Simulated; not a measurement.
# How Ga2O3 absorbs and reflects light

What colour and refractive index does Ga2O3 have at this level of theory?

Method: DFT, PBE, plane-wave PAW, default files, scalar-relativistic, independent-particle optical response without local fields.

## 1. The starting structure

The structure is monoclinic, space group C2/m (No. 12). Conventional cell: a = 12.214 Å, b = 3.037 Å, c = 5.798 Å, α = 90.00°, β = 103.83°, γ = 90.00°. Ga has 6 O at 1.94 to 2.07 Å nearest. Nearest to Ga lie 4 O at 1.83 to 1.86 Å. Nearest to O lie 3 Ga at 1.83 to 1.94 Å. Nearest to O lie 4 Ga at 1.86 to 2.07 Å. Nearest to O lie 3 Ga at 1.83 to 1.94 Å. Farther neighbours, and contacts between anions beyond the nearest, are not listed.

## 2. Ground state and bands

The self-consistent density comes first; it also tells whether there is a gap, which decides the occupations and the need for a Drude term.

This step: DFT, PBE, plane-wave PAW, default files, scalar-relativistic, ground state.

input.yaml

```yaml
crystal:
  lattice:
    - [6.107, -1.51855, 0.0]
    - [6.107, 1.51855, 0.0]
    - [-1.3859888959, 0.0, 5.630008738]
  atoms:
    - { symbol: Ga, position: [0.34134, 0.34134, 0.68598] }
    - { symbol: Ga, position: [0.65866, 0.65866, 0.31402] }
    - { symbol: Ga, position: [0.9095, 0.9095, 0.2054] }
    - { symbol: Ga, position: [0.0905, 0.0905, 0.7946] }
    - { symbol: O, position: [0.5041, 0.5041, 0.7434] }
    - { symbol: O, position: [0.4959, 0.4959, 0.2566] }
    - { symbol: O, position: [0.8267, 0.8267, 0.4368] }
    - { symbol: O, position: [0.1733, 0.1733, 0.5632] }
    - { symbol: O, position: [0.8355, 0.8355, 0.8902] }
    - { symbol: O, position: [0.1645, 0.1645, 0.1098] }
kpoints:
  mp_grid: { grid: [8, 8, 4] }
  band_path:
    path:
      - [[0.0, 0.5, 0.0], [0.0, 0.0, 0.0], [0.0, 0.0, -0.5]]
      - [[0.0, 0.5, -0.5], [0.0, 0.0, 0.0], [-0.5, -0.5, 0.5]]
      - [[-0.5, 0.0, 0.5], [0.0, 0.0, 0.0], [-0.5, -0.5, 0.0]]
      - [[-0.5, 0.0, 0.0], [0.0, 0.0, 0.0]]
    npoints: 7
scf:
  occupations: { method: fermi_dirac, width: 0.05 }
  n_extra_bands: 14
hamiltonian:
  xc: pbe
  pseudopotentials: { kind: paw }
output:
  forces: true
  stress: true
  populations: true
  write_bands: true
```

On the command line:

```bash
$ dft run input.yaml --threads 4 --pin off --max-ram 8192MiB --backend cpu --events-out ev --progress --plain --runs-dir out
```

What it wrote:

```text
basis.fft_grid_basis auto: the FFT boxes are laid along the combinations [[1, -1, 0], [0, 1, 0], [0, 0, 1]] of the cell's own vectors, 3.037, 6.293 and 5.798 Å long. The dense box has 24×45×40 points. Along the cell's own vectors, as sized, it would have 45×45×40, 1.88 times as many. Of the 4 symmetry operations that the crystal satisfies within crystal.symmetry.tolerance (time reversal apart; of a slab, those that k [...]
scf.n_extra_bands = 14 over 44 filled bands (N_el = 88.0): the run solves 58 bands
Engine: dft, aarch64-unknown-linux-gnu
Pseudopotentials: kind: paw
Pseudopotential: Ga, paw, valence charge 13, recommended cutoff 420 eV (normal), Ga.paw
Pseudopotential: O, paw, valence charge 6, recommended cutoff 420 eV (normal), O.paw
Functional definition: PBE
  parameter kappa = 0.804
  parameter beta = 0.066725
  exchange = pbe_x(kappa = kappa, mu = beta*pi^2/3)
  correlation = pbe_c(beta = beta)
Crystal: 10 atoms, lattice volume = 104.423 Å³
Basis set: ecut = 420 eV, 2037 PW (Γ), FFT grids on a1−a2, a2, a3, exchange–correlation on 48×90×80 points (8 copies of the dense FFT grid, shifted against one another)
Bands: 58, of which v1, the nominal top of the filled ones, is band 44 counted from 1 (43 counted from 0)
Symmetry: 4 space group operations
Space group: C2/m (ITA 12), of the structure as read, at distance tolerance 4.7e-5 Å
k-points: 78 of 256
Non-local potential: Ga, projectors of the file, l = 0: 2, l = 1: 2, l = 2: 3, l = 3: 1
Non-local potential: O, projectors of the file, l = 0: 2, l = 1: 2, l = 2: 1
PAW form: soft (Blöchl's): semilocal exchange-correlation on the pseudo side does not see the compensation charge
PAW one-centre angular grid: Ga, 590 points (default); XC on 64 Gauss nodes
PAW one-centre angular grid: O, 110 points (default); XC on 64 Gauss nodes
Initial density: superposition of atomic densities (neutral atoms: chi_scale 0, normalization atom), corrected by the library's trained network
Initial wavefunctions: pseudopotential atomic-orbital guess
Functional: x = pbe(κ = 0.804, μ = 0.219515), c = pbe(β = 0.066725)
SCF iter   1: F=—  HF=-18539.970540 eV  |F-HF|=—  |Δ(HF+E_count)|=         —  Δρ=1.11e-3  dr2=4.31e-4  ethr=1.77e-3  ⟨swp⟩=5.5  Hψ=16026  notcnv=0  defer=63
preconditioner: auto → Resta (q_TF=auto, 2.652 Å⁻¹)  ε∞=4.2  [insulator: Δε(μ)=2.437 eV  Ē_g=18.999 eV  σ=0.050 eV  W_gap=1.00  n_scr=34 (ndim 8)  ℏωp=34.1 eV  f_vac=0.014  D(μ)=0.00/eV (n_scr^D=0)  ε∞_Penn≈4.2]
SCF iter   2: F=—  HF=-18539.971809 eV  |F-HF|=—  |Δ(HF+E_count)|=   1.27e-3  Δρ=5.88e-4  dr2=1.30e-4  ethr=4.90e-7  ⟨swp⟩=2.8  Hψ=9065  notcnv=0  defer=321
SCF iter   3: F=—  HF=-18539.972251 eV  |F-HF|=—  |Δ(HF+E_count)|=   4.42e-4  Δρ=2.15e-4  dr2=3.49e-5  ethr=1.47e-7  ⟨swp⟩=2.0  Hψ=7338  notcnv=0  defer=321
SCF iter   4: F=—  HF=-18539.972349 eV  |F-HF|=—  |Δ(HF+E_count)|=   9.84e-5  Δρ=5.85e-5  dr2=3.26e-6  ethr=3.97e-8  ⟨swp⟩=2.0  Hψ=6867  notcnv=0  defer=321
SCF iter   5: F=—  HF=-18539.972352 eV  |F-HF|=—  |Δ(HF+E_count)|=   2.53e-6  Δρ=2.52e-5  dr2=6.45e-7  ethr=3.70e-9  ⟨swp⟩=2.3  Hψ=6224  notcnv=0  defer=321
SCF iter   6: F=—  HF=-18539.972352 eV  |F-HF|=—  |Δ(HF+E_count)|=   5.93e-7  Δρ=1.51e-5  dr2=1.59e-7  ethr=7.33e-10  ⟨swp⟩=2.0  Hψ=7332  notcnv=0  defer=321
SCF iter   7: F=-18539.972352 eV  HF=-18539.972352 eV  |F-HF|=6.18e-9  |Δ(HF+E_count)|=   8.29e-9  Δρ=3.29e-6  dr2=7.39e-9  ethr=1.14e-10  ⟨swp⟩=8.7  Hψ=19298  notcnv=0
SCF 1 converged in 7 iterations: F = -18539.972352 eV  dr2 = 7.39e-9
  greatest PAW one-centre occupation: 0.998 electrons in one spin orbital (limit 2), on the Ga atom at site 1 (counted from 0), in its partial waves of l = 2
NSCF: frozen V_eff on 53 k-points
SCF converged after 7 iterations
Free energy (F): -18539.972352 eV
Harris-Foulkes:  -18539.972352 eV  (|F-HF|=6.18e-9)
Internal energy: -18539.972352 eV  (E = F + TS)
E sigma→0 (E₀):  -18539.972352 eV
Fermi energy:    9.526282 eV
--- Per-component energies (eV) ---
  E_band       = -89.156125
  E_kinetic    = 1522.897672
  E_local      = -9088.644066  (includes V_loc(G=0)·N_el)
  E_nonlocal   = 2021.713771
  E_hartree    = 4084.863110
  E_xc         = -713.437985
  E_vxc        = -791.509892  (∫ρ·V_xc dr)
  E_paw        = -8942.605605  (= ΣΔE_a)
  E_vpaw       = -1923.356376  (= ΣTr[D̂ρ^β])
  E_aug_tail   = 0.014339  (compensation charges beyond the density's cutoff)
  E_ewald      = -7424.773589
  E_smearing   = -0.000000  (= −TS)
  E_closure    = -0.000000  (closes the sum)
  Σ components = -18539.972352   (vs F -18539.972352, Δ=0.00e0)
--- Forces (eV/Å), atoms counted from 1 ---
  atom   1  Ga     0.01987822     0.00000000    -0.06643976
  atom   2  Ga    -0.01987822    -0.00000000     0.06643976
  atom   3  Ga    -0.10730244     0.00000000    -0.06179361
  atom   4  Ga     0.10730244    -0.00000000     0.06179361
  atom   5  O     -0.16693374     0.00000000    -0.05256736
  atom   6  O      0.16693374    -0.00000000     0.05256736
  atom   7  O      0.01599788    -0.00000000     0.05302664
  atom   8  O     -0.01599788     0.00000000    -0.05302664
  atom   9  O     -0.20479392    -0.00000000     0.07728811
  atom  10  O      0.20479392     0.00000000    -0.07728811
  max |Σ_I F_I| component: 5.55e-17 eV/Å
--- Stress (GPa, compression-positive) ---
        9.363997       0.000000       0.145907
        0.000000      10.227689      -0.000000
        0.145903      -0.000000       9.075003
  P = ⅓ Tr σ = 9.5556 GPa (95.556 kbar)
--- Band table (eV; the first three rows and the last of 78) ---
  k-point 0: bands = [... 40 lower, 7.5686, 7.7502, 7.9403, 8.2032, 10.6584, 13.9671, 14.9982, 15.0288, ... 10 higher]
  k-point 1: bands = [... 40 lower, 7.5856, 7.6655, 7.7573, 7.9596, 11.5904, 14.1329, 14.7823, 15.2035, ... 10 higher]
  k-point 2: bands = [... 40 lower, 7.5740, 7.6002, 7.7317, 7.9204, 13.0308, 13.1602, 14.9952, 15.4932, ... 10 higher]
  k-point 77: bands = [... 40 lower, 7.5963, 7.6239, 7.6339, 8.2157, 13.4479, 13.5788, 14.5158, 14.8099, ... 10 higher]
--- Löwdin populations: 10 sites ---
  site symbol       q [e]
     0     Ga     11.9732
     1     Ga     11.9732
     2     Ga     11.9490
     3     Ga     11.9490
     4      O      6.6511
     5      O      6.6511
     6      O      6.6330
     7      O      6.6330
     8      O      6.6581
     9      O      6.6581
  spilling = 0.003081 (of n_electrons = 88.000000)
```

Run time: 7.9 s. Hardware: 4 threads of Arm Neoverse V2, shared host; peak memory 0.66 GiB.

This step gave:

```
free energy                  : -18539.9724 eV
Fermi energy                 : 9.526 eV
gap by band count            : 2.437 eV
electrons                    : 88
symmetry operations          : 4
pressure                     : 9.556 GPa
gap on the k-mesh            : 2.437 eV
volume                       : 104.4 Å³
gap on the path              : 2.443 eV
least direct gap on the path : 2.455 eV
```

There is a gap, 2.44 eV on the path, so no carriers' term is needed. The cell is left with a pressure of 9.6 GPa and forces up to 0.22 eV/Å, as it stands unrelaxed at this level.

The electronic bands at the labelled points (eV, zero at the Fermi level; v1 is the highest filled band, c1 the lowest empty one):

```
          point     v4     v3     v2     v1    c1    c2    c3    c4
              X  -2.06  -2.02  -1.76  -1.43  4.40  5.26  5.97  6.24
0.43 of the way  -2.35  -2.05  -1.88  -1.36  3.90  5.02  5.63  6.64
              Γ  -1.96  -1.78  -1.59  -1.32  1.13  4.44  5.47  5.50
0.43 of the way  -1.94  -1.88  -1.72  -1.56  1.86  4.61  5.29  5.64
              Y  -1.95  -1.93  -1.79  -1.61  3.50  3.63  5.47  5.97
      jump to L  -2.42  -2.35  -2.04  -1.95  5.65  5.69  6.58  6.77
0.43 of the way  -2.33  -2.21  -1.78  -1.62  4.33  5.30  6.28  6.67
              Γ  -1.96  -1.78  -1.59  -1.32  1.13  4.44  5.47  5.50
0.57 of the way  -1.99  -1.90  -1.83  -1.36  2.61  4.39  5.23  5.53
              Z  -1.93  -1.90  -1.89  -1.31  3.92  4.05  4.99  5.28
      jump to N  -2.42  -2.35  -2.04  -1.95  5.65  5.69  6.58  6.77
0.57 of the way  -2.30  -2.04  -1.69  -1.56  3.38  5.15  5.94  6.76
              Γ  -1.96  -1.78  -1.59  -1.32  1.13  4.44  5.47  5.50
0.57 of the way  -1.98  -1.96  -1.86  -1.40  2.19  4.19  4.94  5.42
              M  -1.97  -1.97  -1.72  -1.46  3.30  3.55  4.58  5.32
      jump to R  -2.06  -2.02  -1.76  -1.43  4.40  5.26  5.97  6.24
0.43 of the way  -2.35  -2.05  -1.88  -1.36  3.90  5.02  5.63  6.64
              Γ  -1.96  -1.78  -1.59  -1.32  1.13  4.44  5.47  5.50
```

(Part 1 of 2 ends here.)

[Long decimals in the printed logs are rounded to 6 places.]

[Logs are printed without paths, hosts, clocks, repeated set-up lines and the standing remarks that a program may print on its own settings, such as how far it seeks lower states.]

[Hosts, paths, dates, database ids (printed as entryN), source tags and the programs' standing remarks are cut or masked in the printed files.]

[Where the starting crystal was built by hand or by swapping elements, it need not be the compound's stable phase.]

[The count of steps not shown may lack steps that the program refused or didn't finish.]
